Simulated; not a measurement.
# How the conductance of TaN/GaN/Mo changes with thickness, part 4 of 6

How fast does the current through TaN/GaN/Mo fall with each added layer? The lower electrode is TaN rock salt(001), the upper one Mo bcc(001); the barrier is GaN rock salt(001) (non-polar). In the first transport cell, after relaxation, the nearest pair of electrode and barrier is N–Ga at 2.14 Å, along the normal, at the lower face and Mo–N at 2.10 Å, along the normal, at the upper one. All share a net of side 3.125 Å, which strains the lower electrode by +0.0 %, the upper one by -0.8 % and the barrier by +3.5 %, against typed lattice constants near PBE's. The first steps treat the bulk electrodes alone.

PBE DFT, plane waves, PAW files (the session's first sound run).

So far, transmission at the Fermi level (a spin, zone mean): step 5 (the open system: T(E)) 0.00599. Also channels of the lower lead: step 5 1.94.

### Step 6. Conductance, atomic planes in the barrier 2, gap between the electrodes 6.32 Å

Level of this step: PBE DFT, plane waves, PAW files; ballistic transmission by layer matching between semi-infinite leads.

System of this step: TaN/GaN/Mo. The cell holds 39 atoms: 14 N, 12 Ta, 2 Ga and 11 Mo. Its edges and angles: a = 3.125 Å, b = 3.125 Å, c = 60.431 Å, α = 90.0°, β = 90.0°, γ = 90.0°. Regions: left electrode, 24 atoms (12 N and 12 Ta); barrier, 4 atoms (2 N and 2 Ga); right electrode, 11 atoms (11 Mo). Vacuum lies along c.

The conductance needs T(E) within ten thermal energies of the Fermi level, on steps under 1.5 kT, and a finer mesh (26×26), since the current can rest on few wavevectors.

Contents of input.yaml:

```yaml
crystal:
  lattice:
    - [3.125, 0.0, 0.0]
    - [0.0, 3.125, 0.0]
    - [0.0, 0.0, 60.4307137384]
  atoms:
    - { symbol: "N", position: [0.5, 0.5, 0.1158351369] }
    - { symbol: Ta, position: [0.0, 0.0, 0.1158351369] }
    - { symbol: "N", position: [0.0, 0.0, 0.1523898111] }
    - { symbol: Ta, position: [0.5, 0.5, 0.1523898111] }
    - { symbol: "N", position: [0.5, 0.5, 0.1889444852] }
    - { symbol: Ta, position: [0.0, 0.0, 0.1889444852] }
    - { symbol: "N", position: [0.0, 0.0, 0.2254991594] }
    - { symbol: Ta, position: [0.5, 0.5, 0.2254991594] }
    - { symbol: "N", position: [0.5, 0.5, 0.2620538335] }
    - { symbol: Ta, position: [0.0, 0.0, 0.2620538335] }
    - { symbol: "N", position: [0.0, 0.0, 0.2986085077] }
    - { symbol: Ta, position: [0.5, 0.5, 0.2986085077] }
    - { symbol: "N", position: [0.5, 0.5, 0.3351631818] }
    - { symbol: Ta, position: [0.0, 0.0, 0.3351631818] }
    - { symbol: "N", position: [0.0, 0.0, 0.371717856] }
    - { symbol: Ta, position: [0.5, 0.5, 0.371717856] }
    - { symbol: "N", position: [0.5, 0.5, 0.4082725301] }
    - { symbol: Ta, position: [0.0, 0.0, 0.4082725301] }
    - { symbol: "N", position: [0.0, 0.0, 0.4448272043] }
    - { symbol: Ta, position: [0.5, 0.5, 0.4448272043] }
    - { symbol: "N", position: [0.5, 0.5, 0.4813818785] }
    - { symbol: Ta, position: [0.0, 0.0, 0.4813818785] }
    - { symbol: "N", position: [0.0, 0.0, 0.5209692588] }
    - { symbol: Ta, position: [0.5, 0.5, 0.5170847273] }
    - { symbol: "N", position: [0.5, 0.5, 0.5540595276] }
    - { symbol: Ga, position: [0.0, 0.0, 0.5563459928] }
    - { symbol: "N", position: [0.0, 0.0, 0.588883996] }
    - { symbol: Ga, position: [0.5, 0.5, 0.5920136809] }
    - { symbol: Mo, position: [0.0, 0.0, 0.6235625949] }
    - { symbol: Mo, position: [0.5, 0.5, 0.6469630739] }
    - { symbol: Mo, position: [0.0, 0.0, 0.6733188282] }
    - { symbol: Mo, position: [0.5, 0.5, 0.6996745826] }
    - { symbol: Mo, position: [0.0, 0.0, 0.726030337] }
    - { symbol: Mo, position: [0.5, 0.5, 0.7523860913] }
    - { symbol: Mo, position: [0.0, 0.0, 0.7787418457] }
    - { symbol: Mo, position: [0.5, 0.5, 0.8050976] }
    - { symbol: Mo, position: [0.0, 0.0, 0.8314533544] }
    - { symbol: Mo, position: [0.5, 0.5, 0.8578091087] }
    - { symbol: Mo, position: [0.0, 0.0, 0.8841648631] }
kpoints:
  mp_grid: { grid: [10, 10, 1] }
scf:
  occupations: { method: fermi_dirac, width: 0.1 }
  max_iter: 150
hamiltonian:
  xc: pbe
output:
  transmission:
    kmesh: [26, 26]
    e_range: [-0.26, 0.27]
    de: 0.0375
    leads: [[10, 12], [33, 34]]
```

Command:

```console
$ dft run input.yaml --threads 4 --pin off --max-ram 10240MiB --backend cpu --events-out ev --progress --plain --runs-dir out
```

Numbers of over 12 decimals in the logs are rounded to 6 here.

The program printed:

```text
[...]
Crystal: 39 atoms, lattice volume = 590.144 Å³
Basis set: ecut = 420 eV, 11649 PW (Γ)
Bands: 244, of which v1, the nominal top of the filled ones, is band 203 counted from 1 (202 counted from 0)
Symmetry: 8 space group operations
[...]
k-points: 21 of 100
[...]
SCF iter   1: F=—  HF=-186661.555126 eV  |F-HF|=—  |Δ(HF+E_count)|=         —  Δρ=9.42e-3  dr2=2.08e1  ethr=1.77e-3  ⟨swp⟩=7.4  Hψ=23152  notcnv=0
[...]
SCF iter  10: F=-186661.363772 eV  HF=-186661.363772 eV  |F-HF|=6.09e-8  |Δ(HF+E_count)|=   7.31e-9  Δρ=1.71e-6  dr2=8.12e-8  ethr=2.46e-11  ⟨swp⟩=8.5  Hψ=14390  notcnv=0
SCF 1 converged in 10 iterations: F = -186661.363772 eV  dr2 = 8.12e-8
[...]
transmission: 557 of 5565 steps passed
transmission: 1113 of 5565 steps passed
[...]
transmission: 5565 of 5565 steps passed
SCF converged after 10 iterations
Free energy (F): -186661.363772 eV
[...]
Internal energy: -186660.694349 eV  (E = F + TS)
E sigma→0 (E₀):  -186661.029061 eV
Entropy (-TS):   -0.669422 eV (-17.165 meV/atom)
Fermi energy:    15.688451 eV
[...]
--- Band table (eV; the first three rows and the last of 21) ---
  k-point 0: bands = [... 199 lower, 14.6792, 14.6792, 14.6893, 14.8480, 14.8480, 15.0246, 15.0276, 15.0328, ... 37 higher]
  k-point 1: bands = [... 199 lower, 14.4982, 14.5608, 14.7482, 14.8128, 14.9284, 15.0043, 15.0254, 15.0953, ... 37 higher]
  k-point 2: bands = [... 199 lower, 14.7373, 14.8096, 14.8318, 14.8936, 14.9332, 15.0111, 15.0260, 15.2797, ... 37 higher]
  k-point 20: bands = [... 199 lower, 15.6705, 15.8896, 15.8896, 16.4488, 16.6438, 16.6438, 16.7785, 16.7785, ... 37 higher]
--- Transmission ---
  basis      : 89 plane waves across, 53 finite elements along
  points     : 105, standing for a mesh of 26 x 26
  filling    : by the input's occupations and mesh, since the crystals that have channels conduct as metals do. If one of these is a semiconductor, that mesh has misplaced its level
[...]
filled         : 0.4 meV under the level at which it is neutral
    channels       : 1.828402e0 a spin
    conductance    : 1.4577e15 S/m² at 300 K; may be off by some 0.0 % by where its bands' edges are placed, 6.0 % from the k-mesh, 0.0 % from the distance to neutral
    slowest decay  : 0.0026 /Å at (0.4231, 0.3846)
[...]
filled         : 16.1 meV under the level at which it is neutral
    channels       : 1.559172e0 a spin
[...]
slowest decay  : 0.0249 /Å at (0.5000, 0.1923)
  junction   : crystal 0 to crystal 1, 18.45 to 45.37 Å
    transmission   : 3.782495e-2 a spin
    conductance    : 2.5444e13 S/m² at 300 K (1.5523e13 on every other point, 2.5028e13 on every other energy)
    error estimate : 1.6 % from the energy spacing and 1.9 % from band edges of the leads and from resonances (wavevectors taken as independent; lower de), 41.1 % from the k-mesh, 35.9 % from the steps of its leads' Hamiltonians or their offsets (lay more layers), 2.9 % from the distance to neutral
    resistance     : 3.8557e-2 Ω µm² beyond half of each lead's own
```

Elapsed: 9 min, on 4 threads of Arm Neoverse V1, shared host; peak memory 4.1 GiB.

Numbers from this step:

```yaml
free_energy: -186661.3638 eV
fermi_energy: 15.69 eV
transmission_at_the_fermi_level_a_spin_zone_mean: 0.03782
channels_of_the_lower_lead: 1.828
channels_of_the_upper_lead: 1.559
potential_step_in_the_lower_lead: 13.1 meV
ballistic_conductance_of_the_lower_lead: 1.46e15 S/m²
potential_step_in_the_upper_lead: 27.5 meV
ballistic_conductance_of_the_upper_lead: 1.24e15 S/m²
junction_conductance: 2.54e13 S/m²
error_estimates_by_source_in_the_log_s_order: 1.6, 1.9, 41.1, 35.9, 2.9 %
resistance_area_product_beyond_the_leads: 0.03856 Ω um²
```

One spin. The transmission, zone mean by energy, zero at the Fermi level:

```csv
energy (eV),"transmission, zone mean"
-0.260,0.0410
-0.223,0.0338
-0.185,0.0342
-0.147,0.0375
-0.110,0.0292
-0.072,0.0304
-0.035,0.0318
0.003,0.0378
0.040,0.0273
0.077,0.0230
0.115,0.0271
0.152,0.0358
0.190,0.0497
0.228,0.0346
0.265,0.0353
```

One spin. Table of open channels, zone mean by energy, zero at the Fermi level:

```csv
energy (eV),lower lead,upper lead
-0.260,1.78,1.54
-0.223,1.88,1.52
-0.185,1.86,1.61
-0.147,1.82,1.59
-0.110,1.84,1.62
-0.072,1.83,1.60
-0.035,1.80,1.55
0.003,1.83,1.56
0.040,1.85,1.57
0.077,1.86,1.55
0.115,1.89,1.63
0.152,1.91,1.72
0.190,1.93,1.83
0.228,1.93,1.85
0.265,1.95,2.03
```

Transmission over k1 and k2. At 0.0025 eV from the Fermi level.

Ten even steps from '0' (0.000) to '9' (0.813):
```
00900000000010100000000090
29100000010006000100000019
00000000000001000000000000
00000000001000001000000000
00000000000000000000000000
00000000000000000000000000
00000000000000000000000000
00000000000000000000000000
00100000000000000000000010
00001000000000000000001000
00000000000000000000000000
21000000000008000000000001
00610000000080800000000160
21000000000008000000000001
00000000000000000000000000
00001000000000000000001000
00100000000000000000000010
00000000000000000000000000
00000000000000000000000000
00000000000000000000000000
00000000000000000000000000
00000000001000001000000000
00000000000001000000000000
29100000010006000100000019
00900000000010100000000090
00200000000020200000000020
```
Columns: k1 (b1) from -0.5 to 0.462; rows upwards: k2 (b2) from -0.5 to 0.462.

G = 2.5e13 S/m² (1/G = 0.0393 Ω µm²). The largest error estimate is 41 %, from the mesh across the current. In the worse lead the potential repeats within 28 meV, which the program flags as too much for a lead, so G carries that doubt. By hand, Landauer's formula with T at one energy: G = (e²/h) ΣT / A = 3.874e-5 S × 0.0756 / 9.766 Å² = 3.0e13 S/m², with T summed over both spins. The printed value averages T over the Fermi window and is 0.85 times this.

### Step 7. Conductance, atomic planes in the barrier 3, gap between the electrodes 8.4 Å

System of this step: TaN/GaN/Mo. The cell holds 41 atoms: 15 N, 12 Ta, 3 Ga and 11 Mo. Its edges and angles: a = 3.125 Å, b = 3.125 Å, c = 62.512 Å, α = 90.0°, β = 90.0°, γ = 90.0°. Regions: left electrode, 24 atoms (12 N and 12 Ta); barrier, 6 atoms (3 N and 3 Ga); right electrode, 11 atoms (11 Mo). Vacuum lies along c.

Barrier layers are added or taken out in the middle, and the relaxed faces stay.

Contents of input.yaml:

```yaml
crystal:
  lattice:
    - [3.125, 0.0, 0.0]
    - [0.0, 3.125, 0.0]
    - [0.0, 0.0, 62.5118090447]
  atoms:
    - { symbol: "N", position: [0.5, 0.5, 0.1119788422] }
    - { symbol: Ta, position: [0.0, 0.0, 0.1119788422] }
    - { symbol: "N", position: [0.0, 0.0, 0.1473165661] }
    - { symbol: Ta, position: [0.5, 0.5, 0.1473165661] }
    - { symbol: "N", position: [0.5, 0.5, 0.18265429] }
    - { symbol: Ta, position: [0.0, 0.0, 0.18265429] }
    - { symbol: "N", position: [0.0, 0.0, 0.2179920139] }
    - { symbol: Ta, position: [0.5, 0.5, 0.2179920139] }
    - { symbol: "N", position: [0.5, 0.5, 0.2533297379] }
    - { symbol: Ta, position: [0.0, 0.0, 0.2533297379] }
    - { symbol: "N", position: [0.0, 0.0, 0.2886674618] }
    - { symbol: Ta, position: [0.5, 0.5, 0.2886674618] }
    - { symbol: "N", position: [0.5, 0.5, 0.3240051857] }
    - { symbol: Ta, position: [0.0, 0.0, 0.3240051857] }
    - { symbol: "N", position: [0.0, 0.0, 0.3593429096] }
    - { symbol: Ta, position: [0.5, 0.5, 0.3593429096] }
    - { symbol: "N", position: [0.5, 0.5, 0.3946806335] }
    - { symbol: Ta, position: [0.0, 0.0, 0.3946806335] }
    - { symbol: "N", position: [0.0, 0.0, 0.4300183574] }
    - { symbol: Ta, position: [0.5, 0.5, 0.4300183574] }
    - { symbol: "N", position: [0.5, 0.5, 0.4653560814] }
    - { symbol: Ta, position: [0.0, 0.0, 0.4653560814] }
    - { symbol: "N", position: [0.0, 0.0, 0.5036255489] }
    - { symbol: Ta, position: [0.5, 0.5, 0.4998703383] }
    - { symbol: "N", position: [0.5, 0.5, 0.5356142018] }
    - { symbol: Ga, position: [0.0, 0.0, 0.5378245478] }
    - { symbol: "N", position: [0.0, 0.0, 0.5702998734] }
    - { symbol: Ga, position: [0.5, 0.5, 0.5705661662] }
    - { symbol: "N", position: [0.5, 0.5, 0.6025705554] }
    - { symbol: Ga, position: [0.0, 0.0, 0.6055960492] }
    - { symbol: Mo, position: [0.5, 0.5, 0.6360946609] }
    - { symbol: Mo, position: [0.0, 0.0, 0.6587161091] }
    - { symbol: Mo, position: [0.5, 0.5, 0.6841944478] }
    - { symbol: Mo, position: [0.0, 0.0, 0.7096727866] }
    - { symbol: Mo, position: [0.5, 0.5, 0.7351511253] }
    - { symbol: Mo, position: [0.0, 0.0, 0.7606294641] }
    - { symbol: Mo, position: [0.5, 0.5, 0.7861078028] }
    - { symbol: Mo, position: [0.0, 0.0, 0.8115861416] }
    - { symbol: Mo, position: [0.5, 0.5, 0.8370644803] }
    - { symbol: Mo, position: [0.0, 0.0, 0.8625428191] }
    - { symbol: Mo, position: [0.5, 0.5, 0.8880211578] }
kpoints:
  mp_grid: { grid: [10, 10, 1] }
scf:
  occupations: { method: fermi_dirac, width: 0.1 }
  max_iter: 150
hamiltonian:
  xc: pbe
output:
  transmission:
    kmesh: [26, 26]
    e_range: [-0.26, 0.27]
    de: 0.0375
    leads: [[10, 12], [35, 36]]
```

The program printed:

```text
[...]
Crystal: 41 atoms, lattice volume = 610.467 Å³
Basis set: ecut = 420 eV, 12049 PW (Γ)
Bands: 255, of which v1, the nominal top of the filled ones, is band 212 counted from 1 (211 counted from 0)
Symmetry: 8 space group operations
[...]
k-points: 21 of 100
[...]
SCF iter   1: F=—  HF=-190828.536908 eV  |F-HF|=—  |Δ(HF+E_count)|=         —  Δρ=8.89e-3  dr2=2.06e1  ethr=1.77e-3  ⟨swp⟩=7.4  Hψ=24293  notcnv=0
[...]
SCF iter  11: F=-190828.339379 eV  HF=-190828.339379 eV  |F-HF|=2.82e-8  |Δ(HF+E_count)|=   3.06e-9  Δρ=9.64e-7  dr2=2.99e-8  ethr=2.36e-11  ⟨swp⟩=2.9  Hψ=9118  notcnv=0
SCF 1 converged in 11 iterations: F = -190828.339379 eV  dr2 = 2.99e-8
[...]
transmission: 578 of 5775 steps passed
transmission: 1155 of 5775 steps passed
[...]
transmission: 5775 of 5775 steps passed
SCF converged after 11 iterations
Free energy (F): -190828.339379 eV
[...]
Internal energy: -190827.662948 eV  (E = F + TS)
E sigma→0 (E₀):  -190828.001163 eV
Entropy (-TS):   -0.676430 eV (-16.498 meV/atom)
Fermi energy:    15.605959 eV
[...]
--- Band table (eV; the first three rows and the last of 21) ---
  k-point 0: bands = [... 208 lower, 14.5996, 14.5996, 14.6052, 14.7662, 14.7662, 14.9404, 14.9440, 14.9541, ... 39 higher]
  k-point 1: bands = [... 208 lower, 14.4149, 14.4835, 14.6608, 14.7304, 14.8447, 14.9256, 14.9429, 15.0062, ... 39 higher]
  k-point 2: bands = [... 208 lower, 14.6547, 14.7329, 14.7468, 14.8111, 14.8502, 14.9271, 14.9435, 15.1928, ... 39 higher]
  k-point 20: bands = [... 208 lower, 15.5956, 15.8041, 15.8041, 16.4504, 16.5710, 16.5710, 16.6908, 16.6908, ... 39 higher]
--- Transmission ---
  basis      : 89 plane waves across, 55 finite elements along
  points     : 105, standing for a mesh of 26 x 26
[...]
filled         : 0.5 meV under the level at which it is neutral
    channels       : 1.828402e0 a spin
[...]
slowest decay  : 0.0026 /Å at (0.4231, 0.3846)
[...]
filled         : 15.5 meV under the level at which it is neutral
    channels       : 1.559172e0 a spin
[...]
slowest decay  : 0.0259 /Å at (0.5000, 0.1923)
  junction   : crystal 0 to crystal 1, 18.45 to 47.45 Å
    transmission   : 3.237455e-2 a spin
[...]
resistance     : 4.1083e-2 Ω µm² beyond half of each lead's own
```

It took 9.3 min on 4 threads; peak memory 4.5 GiB.

This step gave:

| Property | Result |
| --- | --- |
| free energy | -190828.3394 eV |
| Fermi energy | 15.61 eV |
| transmission at the Fermi level (a spin, zone mean) | 0.03237 |
| potential step in the lower lead | 13.3 meV |
| potential step in the upper lead | 27.8 meV |
| junction conductance | 2.39e13 S/m² |
| error estimates by source, in the log's order | 0.4, 1.4, 38.9, 27.4, 1.4 % |
| resistance-area product beyond the leads | 0.04108 Ω um² |

One spin. Transmission, zone mean against energy, zero at the Fermi level:

```csv
energy (eV),"transmission, zone mean"
-0.260,0.0321
-0.223,0.0259
-0.185,0.0263
-0.147,0.0250
-0.110,0.0311
-0.072,0.0303
-0.035,0.0293
0.003,0.0324
0.040,0.0291
0.077,0.0248
0.115,0.0226
0.152,0.0248
0.190,0.0241
0.228,0.0221
0.265,0.0230
```

One spin. The open channels, zone mean by energy, zero at the Fermi level:

```csv
energy (eV),lower lead,upper lead
-0.260,1.78,1.54
-0.223,1.88,1.52
-0.185,1.89,1.61
-0.147,1.82,1.61
-0.110,1.84,1.62
-0.072,1.84,1.60
-0.035,1.80,1.55
0.003,1.83,1.56
0.040,1.85,1.57
0.077,1.86,1.55
0.115,1.89,1.63
0.152,1.91,1.72
0.190,1.93,1.83
0.228,1.93,1.85
0.265,1.95,2.03
```

Transmission over k1 and k2. At 0.0025 eV from the Fermi level.

Ten even steps from '0' (0.000) to '9' (0.907):
```
00000000000000000000000000
00000000010000000100000000
10000000000000000000000000
00000000000000000000000000
00000000000000000000000000
00000000000000000000000000
00000000000000000000000000
00000000000000000000000000
00100000000000000000000010
00000000000111110000000000
00000000001299921000000000
00000000001900091000000000
00000000001900091000000000
00000000001900091000000000
00000000001299921000000000
00000000000111110000000000
00100000000000000000000010
00000000000000000000000000
00000000000000000000000000
00000000000000000000000000
00000000000000000000000000
00000000000000000000000000
10000000000000000000000000
00000000010000000100000000
00000000000000000000000000
00010000000000000000000100
```
Columns: k1 (b1) from -0.5 to 0.462; rows upwards: k2 (b2) from -0.5 to 0.462.

G = 2.4e13 S/m² (1/G = 0.0418 Ω µm²), 0.94 times the step before of this kind, a change inside the error estimates. The largest error estimate is 39 %, from the mesh across the current. In the worse lead the potential repeats within 28 meV, which the program flags as too much for a lead, so G carries that doubt.

[end of part 4 of 6]

[Logs are printed without paths, hosts, clocks, repeated set-up lines and the standing remarks that a program may print on its own settings, such as how far it seeks lower states.]

[Hosts, paths, dates, database ids (printed as entryN), source tags and the programs' standing remarks are cut or masked in the printed files.]
